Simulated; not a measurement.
# armchair GaN nanoribbon (N = 3, H edges): bands under strain, part 3 of 3

Aim: is the armchair GaN nanoribbon (N = 3, H edges) a metal or a semiconductor?

DFT PBE, plane waves, PAW; relaxation of a wire's period (the session's first sound run).

So far, band gap (eV): step 3 (bands of the perfect wire) 3.64; step 4 (relaxing the atoms, period over the relaxed period 0.96, k-mesh …) 3.67; step 5 (relaxing the atoms, period over the relaxed period 0.98, k-mesh …) 3.66; step 6 (relaxing the atoms, period over the relaxed period 1.02, k-mesh …) 3.59.

## 7. Strain along the wire, period over the relaxed period 1.04, k-mesh 1×1×11

Level of this step: DFT PBE, plane waves, PAW; relaxation at a fixed period.

The period is set to 1.04 times the relaxed one and the atoms relax within it: strain changes bond lengths and angles, which shifts the bands against each other. Against the first PBE run of this kind, the mesh along the wire has 11 points against 15.

The cell differs from the one that the last finished run ended in (c 5.707 → 5.819 Å).

Contents of input.yaml:

```yaml
crystal:
  lattice:
    - [12.854, 0.0, 0.0]
    - [0.0, 7.0, 0.0]
    - [0.0, 0.0, 5.8186033761]
  atoms:
    - { symbol: Ga, position: [0.373814933, 0.5, 0.001167779] }
    - { symbol: Ga, position: [0.626210875, 0.5, 0.001167779] }
    - { symbol: "N", position: [0.380439391, 0.5, 0.328565232] }
    - { symbol: "N", position: [0.619586417, 0.5, 0.328565232] }
    - { symbol: H, position: [0.31149599, 0.5, 0.418013336] }
    - { symbol: H, position: [0.688529817, 0.5, 0.418013336] }
    - { symbol: Ga, position: [0.500012904, 0.5, 0.509827409] }
    - { symbol: "N", position: [0.500012904, 0.5, 0.840742552] }
    - { symbol: H, position: [0.268377721, 0.5, 0.864356058] }
    - { symbol: H, position: [0.731648087, 0.5, 0.864356058] }
kpoints:
  mp_grid: { grid: [1, 1, 11] }
  band_path: { path: ["Γ", Z], npoints: 90 }
scf:
  occupations: { method: fermi_dirac, width: 0.05 }
hamiltonian:
  xc: pbe
relax:
  max_steps: 40
  f_tol: 0.02
output:
  stress: true
```

On the command line:

```console
$ dft run input.yaml --threads 4 --pin off --max-ram 16384MiB --backend cpu --events-out ev --progress --plain --runs-dir out
```

Numbers of over 12 decimals in the logs are rounded to 6 here.

The log of the run:

```text
[...]
Crystal: 10 atoms, lattice volume = 523.546 Å³
Basis set: ecut = 420 eV, 10255 PW (Γ), exchange–correlation on 180×96×80 points (8 copies of the dense FFT grid, shifted against one another)
Bands: 39, of which v1, the nominal top of the filled ones, is band 29 counted from 1 (28 counted from 0)
Symmetry: 4 space group operations
[...]
- { symbol: N, position: [0.384082, 0.5, 0.323030] }
    - { symbol: N, position: [0.615944, 0.5, 0.323030] }
    - { symbol: H, position: [0.313135, 0.5, 0.401197] }
    - { symbol: H, position: [0.686891, 0.5, 0.401197] }
    - { symbol: Ga, position: [0.5000129039, 0.5, 0.512399] }
    - { symbol: N, position: [0.5000129039, 0.5, 0.834855] }
    - { symbol: H, position: [0.269074, 0.5, 0.884013] }
    - { symbol: H, position: [0.730952, 0.5, 0.884013] }
[key lines of the parts left out:]
SCF converged after 5 iterations
Free energy (F): -12564.888526 eV
Fermi energy:    -1.708619 eV
P = ⅓ Tr σ = -0.3894 GPa (-3.894 kbar)
```

Run time: 51 s. Hardware: 4 threads of Arm Neoverse N1, shared host; peak memory 1.4 GiB; 3.3 min of CPU time.

The steps of the relaxation:

```
step  energy less that of the first step (eV)  largest force component (eV/Å)
   1                                   0.0000                          0.7613
   2                                  -0.0909                          0.3920
   3                                  -0.1170                          0.0406
   4                                  -0.1173                          0.0107
```

Forces are held to the 4 operations that the run works with; a distortion that breaks them can't arise in this run.

The atoms that moved most (Å):

```
atom      dx     dy      dz  length
 H10  -0.009  0.000   0.114   0.115
  H9   0.009  0.000   0.114   0.115
  H5   0.021  0.000  -0.098   0.100
  H6  -0.021  0.000  -0.098   0.100
  N4  -0.047  0.000  -0.032   0.057
  N3   0.047  0.000  -0.032   0.057
 Ga2  -0.043  0.000   0.025   0.050
 Ga1   0.043  0.000   0.025   0.050
```

Final coordinates:

```xyz
10
Lattice="12.8540 0.0000 0.0000 0.0000 7.0000 0.0000 0.0000 0.0000 5.8186" Properties=species:S:1:pos:R:3
Ga    4.8482    3.5000    0.0321
Ga    8.0061    3.5000    0.0321
N     4.9370    3.5000    1.8796
N     7.9173    3.5000    1.8796
H     4.0250    3.5000    2.3344
H     8.8293    3.5000    2.3344
Ga    6.4272    3.5000    2.9814
N     6.4272    3.5000    4.8577
H     3.4587    3.5000    5.1437
H     9.3957    3.5000    5.1437
```

Electronic bands along the path, in eV, zero at the Fermi level:

```
  point  band 26  band 27  band 28  band 29  band 30  band 31  band 32  band 33
      Γ    -3.03    -2.72    -2.00    -1.76     1.77     2.79     2.88     2.98
halfway    -3.26    -2.87    -2.08    -1.97     1.96     2.76     2.99     3.16
      Z    -3.13    -2.79    -2.67    -1.95     2.55     2.64     2.88     2.94
```

The gap is 3.53 eV, against 3.64 eV under PBE at the relaxed period.

## 8. Strain along the wire, period over the relaxed period 1.06, k-mesh 1×1×11

The period is set to 1.06 times the relaxed one and the atoms relax within it: strain changes bond lengths and angles, which shifts the bands against each other. Against the first PBE run of this kind, the mesh along the wire has 11 points against 15.

The cell differs from the one that the last finished run ended in (c 5.819 → 5.930 Å).

Edit input.yaml of step 7 so:

```diff
@@ -4,3 +4,3 @@
     - [0.0, 7.0, 0.0]
-    - [0.0, 0.0, 5.8186033761]
+    - [0.0, 0.0, 5.9304995948]
   atoms:
```

The log of the run:

```text
[...]
Crystal: 10 atoms, lattice volume = 533.614 Å³
Basis set: ecut = 420 eV, 10479 PW (Γ), exchange–correlation on 180×96×80 points (8 copies of the dense FFT grid, shifted against one another)
Bands: 39, of which v1, the nominal top of the filled ones, is band 29 counted from 1 (28 counted from 0)
Symmetry: 4 space group operations
[...]
- { symbol: N, position: [0.385790, 0.5, 0.320509] }
    - { symbol: N, position: [0.614235, 0.5, 0.320509] }
    - { symbol: H, position: [0.313929, 0.5, 0.393318] }
    - { symbol: H, position: [0.686097, 0.5, 0.393318] }
    - { symbol: Ga, position: [0.5000129039, 0.5, 0.513212] }
    - { symbol: N, position: [0.5000129039, 0.5, 0.832341] }
    - { symbol: H, position: [0.269427, 0.5, 0.893342] }
    - { symbol: H, position: [0.730599, 0.5, 0.893342] }
[key lines of the parts left out:]
SCF converged after 5 iterations
Free energy (F): -12564.785028 eV
Fermi energy:    -1.813503 eV
P = ⅓ Tr σ = -0.6123 GPa (-6.123 kbar)
```

Run time: 53 s. Hardware: 4 threads; peak memory 1.4 GiB.

Electronic bands along the path, in eV, zero at the Fermi level:

```
  point  band 26  band 27  band 28  band 29  band 30  band 31  band 32  band 33
      Γ    -3.04    -2.61    -1.90    -1.72     1.72     2.77     2.94     3.06
halfway    -3.17    -2.76    -2.03    -1.87     1.94     2.83     2.99     3.22
      Z    -3.01    -2.73    -2.59    -1.85     2.53     2.73     2.90     2.95
```

The gap is 3.44 eV, against 3.64 eV under PBE at the relaxed period.

## 9. Comparing the runs

Times are for 4 threads of Arm Neoverse N1, shared host. The runs compared:

```
no.  period over the relaxed period  k-mesh  pressure (GPa)  band gap (eV)  time  memory (GiB)
  1                            0.96  1×1×12          0.5043          3.670  57 s           1.3
  2                            0.98  1×1×11          0.2725          3.662  52 s           1.3
  3                            1.02  1×1×11         -0.1709          3.591  49 s           1.4
  4                            1.04  1×1×11         -0.3894          3.526  51 s           1.4
  5                            1.06  1×1×11         -0.6123          3.436  53 s           1.4
```

## 10. Summary of results

```yaml
cell_length_pbe: 5.595 Å
gap_pbe: 3.64 eV
gap_period_scaled_by_0p96: 3.67 eV
gap_period_scaled_by_0p98: 3.66 eV
gap_period_scaled_by_1p02: 3.59 eV
gap_period_scaled_by_1p04: 3.53 eV
gap_period_scaled_by_1p06: 3.44 eV
```

**Reading.** Under PBE the cell's length is 5.59 Å, and a gap of 3.64 eV makes it a semiconductor. Strain matters: under PBE the gap goes from 3.64 eV to 3.67 eV at 0.96 times the period, 3.66 eV at 0.98 times the period, 3.59 eV at 1.02 times the period, 3.53 eV at 1.04 times the period and 3.44 eV at 1.06 times the period.

[Logs are printed without paths, hosts, clocks, repeated set-up lines and the standing remarks that a program may print on its own settings, such as how far it seeks lower states.]

[Hosts, paths, dates, database ids (printed as entryN), source tags and the programs' standing remarks are cut or masked in the printed files.]
